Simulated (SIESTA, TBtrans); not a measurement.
# Transport through 3 layers of MgO(001) between Fe (100) leads (relaxed at zero bias, lead layers held), part 2 of 4

A study of how the conductance of 3 layers of MgO(001) between Fe (100) leads (relaxed at zero bias, lead layers held) changes with the level of theory. The current runs along the third cell vector; the first and last atoms are layers of the leads.

SIESTA 5.4.2 and TBtrans 5.4.2; PBE, numerical atomic orbitals (DZP), PseudoDojo norm-conserving files converted to PSML; other levels are named step by step (the session's first sound run).

So far. Step 2 (Relaxing the channel): The path lists 11 of the run's 12 geometries; the energy of the last one is missing from the table. From the first geometry to the last the energy changes by -0.156 eV. Step 3 (One principal layer of the lead): SIESTA lists orbital radii in bohr. The longest on the lead's atoms, 6.58 bohr, is 3.48 Å, so two such orbitals overlap up to 6.96 Å; the nearest atoms of layers two apart are 10.23 Å apart.

## (4) Self-consistent junction, 0 V, case PBE, DZP, periodic

This step: PBE, numerical atomic orbitals (DZP), PseudoDojo norm-conserving files converted to PSML; periodic run of the junction (SIESTA 5.4.2).

System of this step: 3 layers of MgO(001) between Fe (100) leads as built, then relaxed. The cell holds 23 atoms: 17 Fe, 3 O and 3 Mg. Its edges and angles: a = 2.866 Å, b = 2.866 Å, c = 31.568 Å, α = 90.0°, β = 90.0°, γ = 90.0°. Regions: left electrode layer, 6 atoms (6 Fe); scattering region, 11 atoms (5 Fe, 3 O and 3 Mg); right electrode layer, 6 atoms (6 Fe). The structure's axis is c.

The junction runs as a periodic cell, and its Hamiltonian is saved for the transmission.

DEV.fdf reads:

```
SystemLabel DEV
NumberOfAtoms 23
NumberOfSpecies 3
%block ChemicalSpeciesLabel
  1 26 Fe
  2 8 O
  3 12 Mg
%endblock ChemicalSpeciesLabel
LatticeConstant 1.0 Ang
%block LatticeVectors
  2.866000 0.000000 0.000000
  0.000000 2.866000 0.000000
  0.000000 0.000000 31.568000
%endblock LatticeVectors
AtomicCoordinatesFormat Ang
%block AtomicCoordinatesAndAtomicSpecies
  0.000000 0.000000 0.716500 1
  1.433000 1.433000 2.149500 1
  0.000000 0.000000 3.582500 1
  1.433000 1.433000 5.015500 1
  0.000000 0.000000 6.448500 1
  1.433000 1.433000 7.881500 1
  -0.000000 -0.000000 9.306535 1
  1.433000 1.433000 10.655580 1
  1.433000 1.433000 12.893992 2
  -0.000000 -0.000000 12.855598 3
  0.000000 0.000000 15.071239 2
  1.433000 1.433000 15.080442 3
  1.433000 1.433000 17.252516 2
  0.000000 0.000000 17.309655 3
  1.433000 1.433001 19.502196 1
  -0.000000 0.000000 20.835128 1
  1.433000 1.433000 22.270334 1
  0.000000 0.000000 23.686500 1
  1.433000 1.433000 25.119500 1
  0.000000 0.000000 26.552500 1
  1.433000 1.433000 27.985500 1
  0.000000 0.000000 29.418500 1
  1.433000 1.433000 30.851500 1
%endblock AtomicCoordinatesAndAtomicSpecies
%block DM.InitSpin
  1 2.60
  2 2.60
  3 2.60
  4 2.60
  5 2.60
  6 2.60
  7 2.60
  8 2.60
  15 2.60
  16 2.60
  17 2.60
  18 2.60
  19 2.60
  20 2.60
  21 2.60
  22 2.60
  23 2.60
%endblock DM.InitSpin
XC.Functional GGA
XC.Authors PBE
PAO.BasisSize DZP
PAO.EnergyShift 0.01 Ry
PAO.SplitNorm 0.15
Mesh.Cutoff 300 Ry
ElectronicTemperature 300 K
Spin polarized
MaxSCFIterations 200
SCF.MustConverge true
SCF.DM.Tolerance 0.0001
SCF.H.Tolerance 0.001 eV
SCF.Mixer.Method Pulay
SCF.Mixer.Weight 0.05
SCF.Mixer.History 10
WriteMullikenPop 1
%block kgrid.MonkhorstPack
  10 0 0 0.0
  0 10 0 0.0
  0 0 2 0.0
%endblock kgrid.MonkhorstPack
%block TS.Elecs
  Left
  Right
%endblock TS.Elecs
%block TS.Elec.Left
  HS ELEC.TSHS
  DM-init bulk
  chemical-potential Left
  semi-inf-direction -A3
  electrode-position 1
  bulk true
  Eta 0.0001 eV
  Out-of-core true
  tbt.Out-of-core false
%endblock TS.Elec.Left
%block TS.Elec.Right
  HS ELEC.TSHS
  DM-init bulk
  chemical-potential Right
  semi-inf-direction +A3
  electrode-position end -1
  bulk true
  Eta 0.0001 eV
  Out-of-core true
  tbt.Out-of-core false
%endblock TS.Elec.Right
%block TS.ChemPots
  Left
  Right
%endblock TS.ChemPots
%block TS.ChemPot.Left
  mu V/2
  contour.eq
    begin
      C-Left
      T-Left
    end
%endblock TS.ChemPot.Left
%block TS.Contour.C-Left
  part circle
  from -110.0 eV + V/2 to -10 kT + V/2
  points 40
  method g-legendre
%endblock TS.Contour.C-Left
%block TS.Contour.T-Left
  part tail
  from prev to inf
  points 10
  method g-fermi
%endblock TS.Contour.T-Left
%block TS.ChemPot.Right
  mu -V/2
  contour.eq
    begin
      C-Right
      T-Right
    end
%endblock TS.ChemPot.Right
%block TS.Contour.C-Right
  part circle
  from -110.0 eV - V/2 to -10 kT - V/2
  points 40
  method g-legendre
%endblock TS.Contour.C-Right
%block TS.Contour.T-Right
  part tail
  from prev to inf
  points 10
  method g-fermi
%endblock TS.Contour.T-Right
TS.Elecs.Neglect.Principal true
TS.Contours.Eq.Pole 2.5 eV
%block TS.Contours.nEq
  neq
%endblock TS.Contours.nEq
%block TS.Contour.nEq.neq
  part line
  from -|V|/2 - 5 kT to |V|/2 + 5 kT
  delta 0.02 eV
  method mid-rule
%endblock TS.Contour.nEq.neq
Diag.ParallelOverK true
SaveElectrostaticPotential true
DM.UseSaveDM true
SolutionMethod diagon
TS.HS.Save true
```

On the command line:

```sh
$ OMP_NUM_THREADS=1 mpirun -n 4 siesta DEV.fdf > periodic.scf0.out
```

Log:

```text
[set-up: chosen lines alone; mixer, timer, moment and ruler lines and repeats of a warning are left out throughout]
                           *  WELCOME TO SIESTA  *
reinit: Reading from file DEV.fdf
reinit: System Label: DEV
Semicore shell(s) with  8 electrons included in the valence for Fe
Semicore shell(s) with  8 electrons included in the valence for Mg
# WARNING: This information might be incomplete!
siesta: System type = bulk
initatomlists: Number of atoms, orbitals, and projectors:     23   389   369
redata: Spin configuration                          = collinear
redata: Mesh Cutoff                                 =   300.0000 Ry
redata: Max. number of SCF Iter                     =      200
Total number of electrons:   320.000000
siesta: k-grid: Number of k-points = 116
Attempting to read DM from file... Failed...
InitMesh: MESH = 30 x 30 x 360 = 324000
InitMesh: Mesh cutoff (required, used) =   300.000   302.825 Ry
[...]
iscf     Eharris(eV)        E_KS(eV)     FreeEng(eV)     dDmax    Ef(eV) dHmax(eV)
   scf:    1   -63903.291966   -64099.305588   -64099.348128  0.530540 -2.192768 31.818416
   scf:    2   -61487.337902   -63274.679501   -63274.725773  0.546080 -2.488527274.101744
   scf:    3   -64389.261516   -63997.801763   -63997.851349  0.242419 -2.687732101.841515
   scf:    4   -64013.699124   -64006.244957   -64006.297657  0.034065 -2.703972102.085906
   scf:    5   -64006.653585   -64017.929957   -64017.982877  0.145066 -2.736968 98.185577
   scf:    6   -63948.432842   -64114.616116   -64114.648288  0.377791 -3.785865 55.534855
   scf:    7   -64158.233008   -64139.914788   -64139.943829  0.062294 -4.267235 39.439807
   scf:    8   -64163.117663   -64160.784576   -64160.828222  0.123687 -4.555168 18.609222
   scf:    9   -64155.780992   -64160.422323   -64160.473916  0.058243 -4.563144 16.220651
   scf:   10   -64127.164888   -64148.127168   -64148.180811  0.079980 -4.549945 37.899770
   scf:   11   -64169.669794   -64165.087149   -64165.133256  0.148443 -4.464546  5.477978
   scf:   12   -64160.244627   -64164.507559   -64164.542397  0.054401 -4.356338 12.561233
   scf:   13   -64165.749680   -64165.226198   -64165.262152  0.017989 -4.424697  9.233240
   scf:   14   -64166.213070   -64165.826038   -64165.865057  0.016715 -4.416916  4.865176
   scf:   15   -64164.577957   -64165.704286   -64165.748514  0.042021 -4.409805  6.388518
   scf:   16   -64164.817896   -64165.306360   -64165.352102  0.011536 -4.397419  9.624319
   scf:   17   -64166.341500   -64166.072100   -64166.114754  0.034831 -4.384004  1.938422
   scf:   18   -64166.142159   -64166.120692   -64166.162306  0.009825 -4.380537  0.379998
   scf:   19   -64166.129862   -64166.125708   -64166.167124  0.001885 -4.382374  0.535125
   scf:   20   -64166.157112   -64166.141659   -64166.182535  0.005280 -4.386404  0.382095
   scf:   21   -64166.141229   -64166.142756   -64166.183254  0.003298 -4.383670  0.511178
   scf:   22   -64166.153330   -64166.148326   -64166.188661  0.002323 -4.387025  0.301559
   scf:   23   -64166.150637   -64166.149526   -64166.189782  0.000801 -4.387468  0.312434
   scf:   24   -64166.153446   -64166.151570   -64166.191645  0.001120 -4.389494  0.227676
   scf:   25   -64166.154056   -64166.152849   -64166.192808  0.000943 -4.390298  0.152805
   scf:   26   -64166.154279   -64166.153578   -64166.193429  0.000674 -4.390209  0.092740
   scf:   27   -64166.154531   -64166.154115   -64166.193831  0.000754 -4.388664  0.060959
   scf:   28   -64166.156657   -64166.155317   -64166.194700  0.002297 -4.389288  0.041401
   scf:   29   -64166.155896   -64166.155629   -64166.194855  0.000453 -4.388697  0.034341
   scf:   30   -64166.155871   -64166.155752   -64166.194909  0.000336 -4.388488  0.013904
   scf:   31   -64166.155888   -64166.155823   -64166.194952  0.000349 -4.388071  0.024890
   scf:   32   -64166.155985   -64166.155904   -64166.194984  0.000202 -4.388111  0.025075
   scf:   33   -64166.155932   -64166.155919   -64166.194994  0.000195 -4.387883  0.027602
   scf:   34   -64166.155939   -64166.155929   -64166.194999  0.000036 -4.387858  0.026740
   scf:   35   -64166.155951   -64166.155940   -64166.195003  0.000036 -4.387869  0.025725
   scf:   36   -64166.156083   -64166.156010   -64166.195027  0.000182 -4.387701  0.021802
   scf:   37   -64166.156176   -64166.156092   -64166.195049  0.000237 -4.387512  0.016401
   scf:   38   -64166.156335   -64166.156211   -64166.195088  0.000543 -4.386826  0.007660
   scf:   39   -64166.156294   -64166.156252   -64166.195095  0.000212 -4.386534  0.006720
   scf:   40   -64166.156204   -64166.156228   -64166.195094  0.000094 -4.386566  0.006916
   scf:   41   -64166.156282   -64166.156255   -64166.195098  0.000155 -4.386360  0.005742
   scf:   42   -64166.156247   -64166.156251   -64166.195098  0.000037 -4.386321  0.006179
   scf:   43   -64166.156270   -64166.156260   -64166.195099  0.000043 -4.386289  0.003790
   scf:   44   -64166.156220   -64166.156240   -64166.195098  0.000094 -4.386359  0.002559
   scf:   45   -64166.156250   -64166.156245   -64166.195100  0.000062 -4.386375  0.001814
   scf:   46   -64166.156242   -64166.156243   -64166.195099  0.000009 -4.386377  0.001417
   scf:   47   -64166.156243   -64166.156243   -64166.195100  0.000015 -4.386393  0.001543
   scf:   48   -64166.156256   -64166.156249   -64166.195100  0.000031 -4.386404  0.001096
   scf:   49   -64166.156254   -64166.156252   -64166.195101  0.000010 -4.386411  0.000899
SCF Convergence by DM+H criterion
max |DM_out - DM_in|         :     0.0000099706
max |H_out - H_in|      (eV) :     0.0008987760
SCF cycle converged after 49 iterations
[...]
siesta: E_KS(eV) =           -64166.1563
[...]
Max    0.301351    constrained
[...]
siesta: Final energy (eV):
siesta:  Band Struct. =  -11480.555534
siesta:       Kinetic =   30364.339344
siesta:       Hartree =   33985.025385
siesta:         Edftu =       0.000000
siesta:       Eso     =       0.000000
siesta:    Ext. field =       0.000000
siesta:         Exch. =   -8725.936296
siesta:         Corr. =    -502.007914
siesta:     Bulk bias =       0.000000
siesta:   Exch.-corr. =   -9227.944210
siesta:  Ion-electron = -100317.342093
siesta:       Ion-ion =  -18970.234678
siesta:       Ekinion =       0.000000
siesta: D3 dispersion =       0.000000
siesta:         Total =  -64166.156252
siesta:         Fermi =      -4.386411
siesta: Atomic forces (eV/Ang):
siesta:      1    0.000000   -0.000000   -0.033252
siesta:      2    0.000000    0.000000    0.026684
siesta:      3    0.000000    0.000000   -0.056680
siesta:      4    0.000000   -0.000000    0.020104
siesta:      5   -0.000000   -0.000000   -0.155919
siesta:      6    0.000000    0.000000   -0.284998
siesta:      7   -0.000000   -0.000000    0.208279
siesta:      8    0.000000   -0.000000   -0.159478
siesta:      9   -0.000000    0.000000    0.020079
siesta:     10    0.000000    0.000000    0.022448
siesta:     11   -0.000000    0.000000    0.021916
siesta:     12    0.000000    0.000000   -0.003766
siesta:     13   -0.000000    0.000001   -0.002474
siesta:     14    0.000000    0.000002   -0.049378
siesta:     15    0.000000   -0.000005    0.088268
siesta:     16    0.000000    0.000003   -0.050994
siesta:     17    0.000000   -0.000000    0.078368
siesta:     18   -0.000000    0.000000    0.301351
siesta:     19    0.000000   -0.000000   -0.015586
siesta:     20    0.000000   -0.000000    0.037487
siesta:     21    0.000000   -0.000000   -0.023724
siesta:     22   -0.000000    0.000000    0.029948
siesta:     23   -0.000000    0.000000    0.001371
siesta: ----------------------------------------
siesta:    Tot    0.000000    0.000001    0.020054
[...]
WARNING: BASIS_ENTHALPY and BASIS_HARRIS_ENTHALPY files are deprecated. They will be removed in future releases.
[...]
Mulliken Atomic Populations:
Atom #   charge [q] valence [e]      Sz [e]  Species
     1     0.000695   15.999305    2.327268  Fe
     2    -0.001580   16.001580    2.312562  Fe
     3     0.000178   15.999822    2.344344  Fe
     4     0.000117   15.999883    2.355764  Fe
     5    -0.004867   16.004867    2.403584  Fe
     6     0.021598   15.978402    2.490808  Fe
     7    -0.097461   16.097461    2.431267  Fe
     8     0.145972   15.854028    3.021067  Fe
     9    -0.905472    6.905472    0.035552  O
    10     0.853176    9.146824   -0.065086  Mg
    11    -0.991532    6.991532    0.003739  O
    12     0.977478    9.022522    0.011148  Mg
    13    -0.906776    6.906776    0.035793  O
    14     0.847587    9.152413   -0.064675  Mg
    15     0.143072   15.856928    3.013232  Fe
    16    -0.098036   16.098036    2.426590  Fe
    17     0.023659   15.976341    2.490393  Fe
    18    -0.008596   16.008596    2.384836  Fe
    19     0.001856   15.998144    2.357634  Fe
    20    -0.000070   16.000070    2.344313  Fe
    21    -0.000751   16.000751    2.315748  Fe
    22     0.000432   15.999568    2.328397  Fe
    23    -0.000677   16.000677    2.301718  Fe
-------------------------------------------
 Total     0.000000               41.605993
[...]
Job completed
Job completed
```

The job ended after 12 min (4 MPI ranks of Arm Neoverse V1, shared host; peak memory 1.1 GiB).

Numbers from this step:

```
free energy  : -64166.1951 eV
Fermi energy : -4.386 eV
orbitals     : 389
```

Mulliken moment by atom:

| atom | Mulliken moment (μB) |
| --- | --- |
| Fe1 | 2.33 |
| Fe2 | 2.31 |
| Fe3 | 2.34 |
| Fe4 | 2.36 |
| Fe5 | 2.40 |
| Fe6 | 2.49 |
| Fe7 | 2.43 |
| Fe8 | 3.02 |
| O9 | 0.04 |
| Mg10 | -0.07 |
| O11 | 0.00 |
| Mg12 | 0.01 |
| O13 | 0.04 |
| Mg14 | -0.07 |
| Fe15 | 3.01 |
| Fe16 | 2.43 |
| Fe17 | 2.49 |
| Fe18 | 2.38 |
| Fe19 | 2.36 |
| Fe20 | 2.34 |
| Fe21 | 2.31 |
| Fe22 | 2.33 |
| Fe23 | 2.30 |

This run is periodic; the leads' self-energies come in only at the next step.

(Continued in part 3 of 4.)

[Logs are printed without paths, hosts, clocks, repeated set-up lines and the standing remarks that a program may print on its own settings, such as how far it seeks lower states.]

[Hosts, paths, dates, database ids (printed as entryN), source tags and the programs' standing remarks are cut or masked in the printed files.]

[The hand estimate by Mott's formula is printed only where it lies within 25 % of the full integral.]
